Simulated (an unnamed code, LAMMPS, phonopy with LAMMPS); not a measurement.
# CuSi3 (Fm-3m): what fitted potentials make of the phonons

How near do fitted potentials come to DFT for the vibrations of CuSi3 (Fm-3m)?

Method: DFT PBEsol, scalar-relativistic, plane waves, PAW (first level), in the unnamed code.

The structure was built from a prototype and need not be the compound's stable phase.

### Step 1. The starting structure

The structure is cubic, space group Fm-3m (No. 225). The conventional cell has a = 6.023 Å, b = 6.023 Å, c = 6.023 Å, α = 90.00°, β = 90.00°, γ = 90.00°. Cu has 14 Si at 2.61 to 3.01 Å nearest. Si has 8 Si at 2.61 Å and 6 Cu at 3.01 Å nearest. Si has 4 Cu at 2.61 Å and 4 Si at 2.61 Å nearest. Farther neighbours are not listed.

### Step 2. A first look

A cheap run with smearing and empty bands tells whether the crystal has a gap, which sets the smearing width and the k meshes later on.

The input, input.yaml:

```yaml
crystal:
  lattice:
    - [-3.01151133, 0.0, 3.01151133]
    - [0.0, 3.01151133, 3.01151133]
    - [-3.01151133, 3.01151133, 0.0]
  atoms:
    - { symbol: Cu, position: [0.0, 0.0, 0.0] }
    - { symbol: Si, position: [0.5, 0.5, 0.5] }
    - { symbol: Si, position: [0.75, 0.75, 0.75] }
    - { symbol: Si, position: [0.25, 0.25, 0.25] }
kpoints:
  mp_grid: { grid: [6, 6, 6] }
hamiltonian:
  xc: pbesol
scf:
  occupations: { method: gaussian, width: 0.1 }
output:
  forces: true
  stress: true
  eigenvalues: true
```

On the command line:

```console
> dft run input.yaml --threads 2 --pin off --max-ram 5120MiB --backend cpu --events-out ev --progress --plain --runs-dir out
```

Numbers of over 12 decimals in the logs are rounded to 6 here.

The log of the run:

```text
Engine: dft, aarch64-unknown-linux-gnu
Pseudopotentials: kind: paw
Pseudopotential: Cu, paw, valence charge 19, recommended cutoff 420 eV (normal), Cu.paw
Pseudopotential: Si, paw, valence charge 4, recommended cutoff 420 eV (normal), Si.paw
Functional definition: PBEsol
  exchange = pbesol_x
  correlation = pbesol_c
Crystal: 4 atoms, lattice volume = 54.624 Å³
Basis set: ecut = 420 eV, 1067 PW (Γ), exchange–correlation on 60×60×60 points (8 copies of the dense FFT grid, shifted against one another)
Bands: 20, of which v1, the nominal top of the filled ones, is band 16 counted from 1 (15 counted from 0)
Symmetry: 48 space group operations
Space group: Fm-3m (ITA 225), of the structure as read, at distance tolerance 3.8e-5 Å
k-points: 16 of 216
Non-local potential: Cu, projectors of the file, l = 0: 3, l = 1: 2, l = 2: 3, l = 3: 1
Non-local potential: Si, projectors of the file, l = 0: 2, l = 1: 2, l = 2: 2
[...]
E_closure    = 0.000000  (closes the sum)
  Σ components = -8451.856122   (vs F -8451.856122, Δ=0.00e0)
--- Forces (eV/Å), atoms counted from 1 ---
  atom   1  Cu    -0.00000000     0.00000000     0.00000000
  atom   2  Si     0.00000000     0.00000000    -0.00000000
  atom   3  Si    -0.00000000    -0.00000000     0.00000000
  atom   4  Si    -0.00000000     0.00000000     0.00000000
  max |Σ_I F_I| component: 3.24e-17 eV/Å
--- Stress (GPa, compression-positive) ---
        0.751754      -0.000000      -0.000000
       -0.000000       0.751754       0.000000
        0.000000      -0.000000       0.751754
  P = ⅓ Tr σ = 0.7518 GPa (7.518 kbar)
--- Band table (eV; the first three rows and the last of 16) ---
  k-point 0: bands = [... 12 lower, 10.1774, 10.1774, 11.2820, 11.6447, 11.6447, 11.6447, 13.8092, 13.8092]
  k-point 1: bands = [... 12 lower, 10.2251, 10.2251, 11.5059, 11.7344, 11.7344, 13.3426, 13.3934, 13.3934]
  k-point 2: bands = [... 12 lower, 10.1419, 10.1419, 10.9053, 10.9053, 11.8529, 14.5463, 14.8858, 14.8858]
  k-point 15: bands = [... 12 lower, 9.0374, 10.5433, 10.6617, 13.1054, 14.2253, 16.2606, 17.6887, 18.0144]
[key lines of the parts left out:]
SCF converged after 6 iterations
Free energy (F): -8451.856122 eV
Fermi energy:    12.072008 eV
```

It took 0.74 s on 2 threads of Arm Neoverse V1, shared host; peak memory 0.3 GiB; 1.3 s of CPU time.

Numbers from this step:

```
pressure          : 0.7518 GPa
volume per atom   : 13.66 Å³
gap on the k-mesh : 0 eV
```

No gap opens on this mesh, so smearing is kept; the start stands at 0.75 GPa.

### Step 3. Relaxation

Harmonic phonons need atoms free of forces, and the cell at zero pressure is wanted, so the reference level first brings cell and atoms to rest.

Changes to input.yaml since step 2:

```diff
@@ -11,3 +11,3 @@
 kpoints:
-  mp_grid: { grid: [6, 6, 6] }
+  mp_grid: { grid: [10, 10, 10] }
 hamiltonian:
@@ -20 +20,10 @@
   eigenvalues: true
+  write_density: true
+  write_potential: true
+  elf: true
+  volumetric_format: npy
+relax:
+  adjacent_minimum: "off"
+  f_tol: 0.005
+  max_steps: 80
+  cell: { stress_tol: 0.05 }
```

The log of the run:

```text
[...]
Crystal: 4 atoms, lattice volume = 54.624 Å³
Basis set: ecut = 420 eV, 1067 PW (Γ), exchange–correlation on 60×60×60 points (8 copies of the dense FFT grid, shifted against one another)
Bands: 20, of which v1, the nominal top of the filled ones, is band 16 counted from 1 (15 counted from 0)
Symmetry: 48 space group operations
[...]
k-points: 47 of 1000
[...]
SCF iter   1: F=—  HF=-8451.781105 eV  |F-HF|=—  |Δ(HF+E_count)|=         —  Δρ=4.80e-3  dr2=9.11e-3  ethr=1.77e-3  ⟨swp⟩=5.4  Hψ=4593  notcnv=0
[...]
SCF iter   6: F=-8451.777239 eV  HF=-8451.777239 eV  |F-HF|=2.34e-9  |Δ(HF+E_count)|=   2.16e-8  Δρ=3.33e-6  dr2=5.62e-9  ethr=3.23e-10  ⟨swp⟩=9.6  Hψ=6405  notcnv=0
SCF 1 converged in 6 iterations: F = -8451.777239 eV  dr2 = 5.62e-9
[...]
relax step   1: F+E_penalty+E_count = -8451.77723905 eV  Δ(F+E_penalty+E_count) = +0.000e0 eV  max|allowed force component| = 5.204e-18 eV/Å  Δτ_max = 0.0000 Å  P = +0.062 GPa  Ω = 54.624 Å³  (6 SCF iters, dr2 threshold 1.00e-7 eV, accepted)
[...]
relax step   2: F+E_penalty+E_count = -8451.77723756 eV  Δ(F+E_penalty+E_count) = +1.485e-6 eV  max|allowed force component| = 4.857e-17 eV/Å  Δτ_max = 0.0000 Å  P = +0.016 GPa  Ω = 54.646 Å³  energy of the carried Pulay correction = -6.962e-6 eV  (6 SCF iters, accepted)
[...]
relax step   3: F+E_penalty+E_count = -8451.77725083 eV  Δ(F+E_penalty+E_count) = -1.326e-5 eV  max|allowed force component| = 4.279e-17 eV/Å  Δτ_max = 0.0000 Å  P = +0.016 GPa  Ω = 54.646 Å³  stress off target by 1.63e-2 GPa  SCF on the basis re-selected at this cell (its energy is not comparable with the rows above)  (7 SCF iters)
basis re-selected at this cell: Δ(F+E_penalty+E_count) = -1.326e-5 eV, ΔP = -0.000 GPa vs the last step (what re-selecting the basis moved, of the pressure what is left beyond the Pulay correction that the steps carried, after the strain that the cell walked since its last selection, with what the two solves' SCF thresholds leave and, on support functions, any second-order correction that the steps lacked; it is no m [...]
SCF converged after 7 iterations
Free energy (F): -8451.777251 eV
[...]
Internal energy: -8451.772130 eV  (E = F + TS)
E sigma→0 (E₀):  -8451.774690 eV
Entropy (-TS):   -0.005121 eV (-1.280 meV/atom)
Fermi energy:    12.340635 eV
[...]
--- Stress (GPa, compression-positive) ---
        0.016317       0.000000      -0.000000
        0.000000       0.016317      -0.000000
        0.000000      -0.000000       0.016317
  P = ⅓ Tr σ = 0.0163 GPa (0.163 kbar)
--- Band table (eV; the first three rows and the last of 47) ---
  k-point 0: bands = [... 12 lower, 10.1857, 10.1857, 11.2890, 11.6153, 11.6153, 11.6153, 13.7928, 13.7928]
  k-point 1: bands = [... 12 lower, 10.2015, 10.2015, 11.4603, 11.7329, 11.7329, 12.7010, 13.4632, 13.4632]
  k-point 2: bands = [... 12 lower, 10.2106, 10.2106, 11.5498, 11.6000, 11.6000, 13.4925, 13.5131, 13.5131]
  k-point 46: bands = [... 12 lower, 9.0240, 10.8486, 11.2483, 12.4291, 13.4653, 16.2614, 17.8402, 17.9382]
--- Relaxed structure (2 steps of the walk, 2 accepted, 1 SCFs on fresh bases) ---
  F+E_penalty+E_count = -8451.77725083 eV   max|allowed force component| = 4.279e-17 eV/Å   (the final SCF, on the basis selected at the relaxed cell)
  cell:  # Å, volume = 54.6464 Å³
    - [-3.011923, 0, 3.011923]
    - [0, 3.011923, 3.011923]
    - [-3.011923, 3.011923, 0]
  atoms:
    - { symbol: Cu, position: [0, 0, 0] }
    - { symbol: Si, position: [0.5, 0.5, 0.5] }
    - { symbol: Si, position: [0.750000, 0.750000, 0.750000] }
    - { symbol: Si, position: [0.25, 0.25, 0.25] }
```

The job ended after 5 s (2 threads; peak memory 0.36 GiB).

Little changed from the start: no atom moved by 0.005 Å and no cell edge by 0.1 %.

Worked out from the results:

| Quantity | Value |
| --- | --- |
| pressure | 0.01632 GPa |

### Step 4. Tight relaxation

Linear response wants forces and stress near zero, so the relaxation is tightened. Mesh or smearing change with it, which can move the cell a little.

input.yaml, the sections that differ from step 3:

```yaml
crystal:
  lattice:
    - [-3.0119229543, 0.0, 3.0119229543]
    - [0.0, 3.0119229543, 3.0119229543]
    - [-3.0119229543, 3.0119229543, 0.0]
  atoms:
    - { symbol: Cu, position: [0.0, 0.0, 0.0] }
    - { symbol: Si, position: [0.5, 0.5, 0.5] }
    - { symbol: Si, position: [0.75, 0.75, 0.75] }
    - { symbol: Si, position: [0.25, 0.25, 0.25] }
scf:
  occupations: { method: methfessel_paxton, width: 0.15 }
relax:
  adjacent_minimum: "off"
  f_tol: 0.001
  max_steps: 60
  cell: { stress_tol: 0.01 }
# kpoints, hamiltonian, output: as in step 3
```

The log of the run:

```text
[...]
Crystal: 4 atoms, lattice volume = 54.646 Å³
Basis set: ecut = 420 eV, 1067 PW (Γ), exchange–correlation on 60×60×60 points (8 copies of the dense FFT grid, shifted against one another)
Bands: 20, of which v1, the nominal top of the filled ones, is band 16 counted from 1 (15 counted from 0)
Symmetry: 48 space group operations
[...]
k-points: 47 of 1000
[...]
SCF iter   1: F=—  HF=-8451.776869 eV  |F-HF|=—  |Δ(HF+E_count)|=         —  Δρ=4.72e-3  dr2=8.95e-3  ethr=1.77e-3  ⟨swp⟩=5.3  Hψ=4540  notcnv=0
[...]
SCF iter   6: F=-8451.773141 eV  HF=-8451.773141 eV  |F-HF|=3.73e-9  |Δ(HF+E_count)|=   5.55e-8  S|Δr|=    0.00e0  Δρ=4.03e-6  dr2=8.55e-9  ethr=3.23e-10  ⟨swp⟩=9.4  Hψ=6483  notcnv=0
SCF 1 converged in 6 iterations: F = -8451.773141 eV  dr2 = 8.55e-9
[...]
relax step   1: F+E_penalty+E_count = -8451.77314081 eV  Δ(F+E_penalty+E_count) = +0.000e0 eV  max|allowed force component| = 1.388e-17 eV/Å  Δτ_max = 0.0000 Å  P = -0.011 GPa  Ω = 54.646 Å³  (6 SCF iters, dr2 threshold 1.00e-7 eV, accepted)
[...]
relax step   2: F+E_penalty+E_count = -8451.77314227 eV  Δ(F+E_penalty+E_count) = -1.461e-6 eV  max|allowed force component| = 1.515e-16 eV/Å  Δτ_max = 0.0000 Å  P = -0.003 GPa  Ω = 54.642 Å³  energy of the carried Pulay correction = +1.269e-6 eV  (4 SCF iters, dr2 threshold 3.22e-10 eV, accepted)
[...]
relax step   3: F+E_penalty+E_count = -8451.77313966 eV  Δ(F+E_penalty+E_count) = +2.615e-6 eV  max|allowed force component| = 1.515e-16 eV/Å  Δτ_max = 0.0000 Å  P = -0.003 GPa  Ω = 54.642 Å³  stress off target by 3.16e-3 GPa  SCF on the basis re-selected at this cell (its energy is not comparable with the rows above)  (4 SCF iters)
basis re-selected at this cell: Δ(F+E_penalty+E_count) = +2.615e-6 eV, ΔP = +0.000 GPa vs the last step (what re-selecting the basis moved, of the pressure what is left beyond the Pulay correction that the steps carried, after the strain that the cell walked since its last selection, with what the two solves' SCF thresholds leave and, on support functions, any second-order correction that the steps lacked; it is no m [...]
SCF converged after 4 iterations
Stability not checked: this state was not tested for a lower state beside it, because cold or Methfessel-Paxton smearing, or corrected tetrahedra, fill the levels in a way that the test cannot read (fill_not_monotonic; see scf.lower_state_search)
Free energy (F): -8451.773140 eV
[...]
Internal energy: -8451.777017 eV  (E = F + TS)
E sigma→0 (E₀):  -8451.774109 eV
Entropy (-TS):   0.003878 eV (0.969 meV/atom)
Fermi energy:    12.350953 eV
[...]
--- Stress (GPa, compression-positive) ---
       -0.003163       0.000000       0.000000
       -0.000000      -0.003163      -0.000000
        0.000000      -0.000000      -0.003163
  P = ⅓ Tr σ = -0.0032 GPa (-0.032 kbar)
--- Band table (eV; the first three rows and the last of 47) ---
  k-point 0: bands = [... 12 lower, 10.1868, 10.1868, 11.2908, 11.6170, 11.6170, 11.6170, 13.7939, 13.7939]
  k-point 1: bands = [... 12 lower, 10.2028, 10.2028, 11.4619, 11.7345, 11.7345, 12.7025, 13.4643, 13.4643]
  k-point 2: bands = [... 12 lower, 10.2122, 10.2122, 11.5512, 11.6014, 11.6014, 13.4940, 13.5143, 13.5143]
  k-point 46: bands = [... 12 lower, 9.0261, 10.8504, 11.2496, 12.4306, 13.4667, 16.2629, 17.8418, 17.9398]
--- Relaxed structure (2 steps of the walk, 2 accepted, 1 SCFs on fresh bases) ---
[...]
cell:  # Å, volume = 54.6423 Å³
    - [-3.011848, 0, 3.011848]
    - [0, 3.011848, 3.011848]
    - [-3.011848, 3.011848, 0]
  atoms:
    - { symbol: Cu, position: [0, 0, 0] }
    - { symbol: Si, position: [0.500000, 0.500000, 0.500000] }
    - { symbol: Si, position: [0.750000, 0.750000, 0.750000] }
    - { symbol: Si, position: [0.250000, 0.250000, 0.250000] }
```

Elapsed: 4.8 s, on 2 threads; peak memory 0.36 GiB; 9.2 s of CPU time.

Little changed from the start: no atom moved by 0.005 Å and no cell edge by 0.1 %.

Numbers from this step:

| Quantity | Value |
| --- | --- |
| pressure | -0.003163 GPa |

The pressure is down to 0.003 GPa, small enough for phonons.

### Step 5. Linear response in the unnamed code

Linear response needs no supercell and no finite shift, so it serves as the reference.

The input, input.yaml:

```yaml
crystal:
  lattice:
    - [-3.0118476, 0.0, 3.0118476]
    - [0.0, 3.0118476, 3.0118476]
    - [-3.0118476, 3.0118476, 0.0]
  atoms:
    - { symbol: Cu, position: [0.0, 0.0, 0.0] }
    - { symbol: Si, position: [0.5, 0.5, 0.5] }
    - { symbol: Si, position: [0.75, 0.75, 0.75] }
    - { symbol: Si, position: [0.25, 0.25, 0.25] }
kpoints:
  mp_grid: { grid: [8, 8, 8] }
hamiltonian:
  xc: pbesol
scf:
  occupations: { method: fermi_dirac, width: 0.1 }
output:
  eigenvalues: true
phonons:
  method: dfpt
  qmesh: [2, 2, 2]
  temperatures: { t_max: 1000, t_step: 50 }
  qpath:
    path:
      - [[0.0, 0.0, 0.0], [0.0, 0.5, 0.5], [0.0, 0.625, 0.375]]
      - [[-0.375, 0.375, 0.0], [0.0, 0.0, 0.0], [0.0, 0.5, 0.0], [-0.25, 0.5, 0.25], [0.0, 0.5, 0.5]]
    npoints: 12
```

The log of the run:

```text
[...]
Crystal: 4 atoms, lattice volume = 54.642 Å³
Basis set: ecut = 420 eV, 1067 PW (Γ), exchange–correlation on 60×60×60 points (8 copies of the dense FFT grid, shifted against one another)
Bands: 20, of which v1, the nominal top of the filled ones, is band 16 counted from 1 (15 counted from 0)
Symmetry: 48 space group operations
k-points: 29 of 512
[...]
SCF iter   1: F=—  HF=-8451.805258 eV  |F-HF|=—  |Δ(HF+E_count)|=         —  Δρ=5.25e-3  dr2=1.12e-2  ethr=1.77e-3  ⟨swp⟩=5.3  Hψ=2835  notcnv=0
[...]
SCF iter   9: F=-8451.800806 eV  HF=-8451.800806 eV  |F-HF|=1.82e-12  |Δ(HF+E_count)|=  2.73e-11  Δρ=6.03e-8  dr2=1.65e-12  ethr=1.00e-12  ⟨swp⟩=5.8  Hψ=2528  notcnv=0
SCF 1 converged in 9 iterations: F = -8451.800806 eV  dr2 = 1.65e-12
[...]
phonons: the bands overlap, so this run is a metal and interpolates without the dipole-dipole term. If the crystal is really an insulator or semiconductor, its LO-TO splitting is missing
NSCF: frozen V_eff on 29 k-points
[...]
DFPT response loops at q = (0, 0, 0) (fractional): preconditioner auto → Kerker (q_TF=auto, 2.482 Å⁻¹) (partly filled bands, converged f_vac=0.000); β = 1.00, the filter's whole step (`scf.mixing.beta` (0.50) is not read by the response loops under this deck's `scf.mixing.preconditioner`; to damp them name `kerker` or `kerker_dos`, under which they read `scf.mixing.beta`, and type it under 1.00, their step now; both keys bind the ground state too); Broyden in place of MSR1
[...]
SCF converged after 9 iterations
Free energy (F): -8451.800806 eV
[...]
Internal energy: -8451.745029 eV  (E = F + TS)
E sigma→0 (E₀):  -8451.772918 eV
Entropy (-TS):   -0.055777 eV (-13.944 meV/atom)
Fermi energy:    12.216060 eV
[...]
--- Band table (eV; the first three rows and the last of 29) ---
  k-point 0: bands = [... 12 lower, 10.1820, 10.1820, 11.2856, 11.6151, 11.6151, 11.6151, 13.7965, 13.7965]
  k-point 1: bands = [... 12 lower, 10.2037, 10.2037, 11.4641, 11.7570, 11.7570, 13.0260, 13.3849, 13.3849]
  k-point 2: bands = [... 12 lower, 10.1958, 10.1958, 11.3341, 11.3341, 11.6641, 13.7764, 13.9083, 13.9083]
  k-point 28: bands = [... 12 lower, 9.0373, 11.5455, 11.5455, 12.0238, 12.6051, 16.2688, 17.9078, 18.0625]
--- Phonons (Γ-DFPT): 3 representative perturbations + reference (Σ response iterations 10) ---
  ASR residual: 2.432e-5 → 0.000e0 eV/Å²; symmetrization residual: 1.098e-6 eV/Å²
  ASR residual per site (eV/Å²): 6.94e-6 1.10e-5 2.43e-5 2.43e-5
  Γ frequencies (cm⁻¹): 0.00 0.00 0.00 133.00 133.00 133.00 164.19 164.19 164.19 207.73 207.73 207.73
--- Phonons (arbitrary-q DFPT): 3 irreducible q on the 2×2×2 mesh ---
  q = [0.0000, 0.0000, 0.0000] (star 1, of the zone-centre solve; hermiticity 7.16e-7, symmetrization 2.07e-12): 0.00 0.00 0.00 133.00 133.00 133.00 164.19 164.19 164.19 207.73 207.73 207.73
  q = [0.0000, 0.0000, -0.5000] (star 4, 3 solved perturbations on 150 of 512 k-point pairs; hermiticity 2.08e-7, symmetrization 1.43e-12): -81.96 -56.43 -56.43 22.55 22.55 53.56 157.53 178.74 178.74 224.39 226.85 226.85
  q = [0.0000, -0.5000, -0.5000] (star 3, 6 solved perturbations in 462 linear systems a pass and spin channel, the states on 95 of 512 k-point pairs; hermiticity 1.34e-6, symmetrization 1.65e-12): -105.31 -105.31 56.55 94.69 106.77 106.77 129.84 129.84 141.27 232.24 247.55 247.55
  sum rule: each row above includes the acoustic sum rule's correction from the zone centre's row sums; it moved no ω² by more than (0.49 cm⁻¹)²
  mesh force constants: q→R imaginary residual 4.12e-17; ASR residual 2.432e-5 → 0.000e0 eV/Å²; symmetrization residual 3.109e-15 eV/Å²
  interpolated dispersion: 74 rows × 12 modes
  density of states and harmonic sums: on the 18×18×18 q-mesh, interpolated from the force constants of a 2×2×2 supercell (no non-analytic term)
  largest difference from the sums on the solved wave vectors: F 7.05e-2 eV, S 7.33e-5 and C_V 7.82e-6 eV/K
  zero-point energy: 0.087361 eV/cell   skipped modes (ω ≤ 0): 499, of them read as no rigid motion or as one in doubt: 496 (2.656e0 modes/cell left out, lowest -105.31 cm⁻¹)   left out of the sums: 2.21e-1 of the cell's modes: C_V's classical limit lies that fraction below 3 k_B per atom; for a crystal, a wire or a layer, F and S can be off by more, and a phonons.interpolated_qmesh denser along its periods is the remedy for the sampling
```

Run time: 66 s. Hardware: 2 threads; peak memory 0.71 GiB.

Numbers from this step:

```
sum-rule residual before enforcement                               : 2.43e-5 eV/Å²
lowest frequency on the path                                       : -105.3 cm⁻¹
share of modes beyond 3i cm⁻¹ on the dense interpolated mesh       : 0.2225
highest optical zone-centre mode (no LO-TO term)                   : 207.7 cm⁻¹
lowest optical zone-centre mode                                    : 133 cm⁻¹
lowest mode on the q mesh (acoustic ones at the zone centre apart) : -105.3 cm⁻¹
```

Frequencies (cm⁻¹) at each irreducible wavevector; negative means imaginary. Frequencies by wavevector:

```
q (fractions)  star  mode 1  mode 2  mode 3  mode 4  mode 10  mode 11  mode 12
        0 0 0     1       0       0       0     133    207.7    207.7    207.7
     0 0 -0.5     4  -81.96  -56.43  -56.43   22.55    224.4    226.8    226.8
  0 -0.5 -0.5     3  -105.3  -105.3   56.55   94.69    232.2    247.6    247.6
```

No LO-TO term; unit eigenvectors of the mass-weighted matrix. Modes at Γ, with each element's share of the kinetic energy:

```
mode  frequency (cm⁻¹)  symmetry  Cu %  Si %
   1               0.0       T1u    43    57
   2               0.0       T1u    43    57
   3               0.0       T1u    43    57
   4             133.0       T1u    56    44
   5             133.0       T1u    56    44
   6             133.0       T1u    56    44
   7             164.2       T2g     0   100
   8             164.2       T2g     0   100
   9             164.2       T2g     0   100
  10             207.7       T1u     1    99
  11             207.7       T1u     1    99
  12             207.7       T1u     1    99
```

Displacements in mode 4 (133.0 cm⁻¹), the largest set to 1:
```
Cu1  0.25  1.00 -0.81
Si2 -0.23 -0.91  0.74
Si3 -0.17 -0.68  0.55
Si4 -0.17 -0.68  0.55
```

Displacements in mode 10 (207.7 cm⁻¹), the largest set to 1:
```
Cu1  0.00  0.02  0.06
Si2  0.00  0.40  1.00
Si3  0.00 -0.23 -0.57
Si4  0.00 -0.23 -0.57
```

The lowest mode on the 2×2×2 mesh, acoustic ones at Γ apart, is imaginary, 105i cm⁻¹.

(Continued in part 2 of 4.)

[Host names and launcher messages were left out of these logs when they were recorded.]

[Logs are printed without paths, hosts, clocks, repeated set-up lines and the standing remarks that a program may print on its own settings, such as how far it seeks lower states.]

[Hosts, paths, dates, database ids (printed as entryN), source tags and the programs' standing remarks are cut or masked in the printed files.]
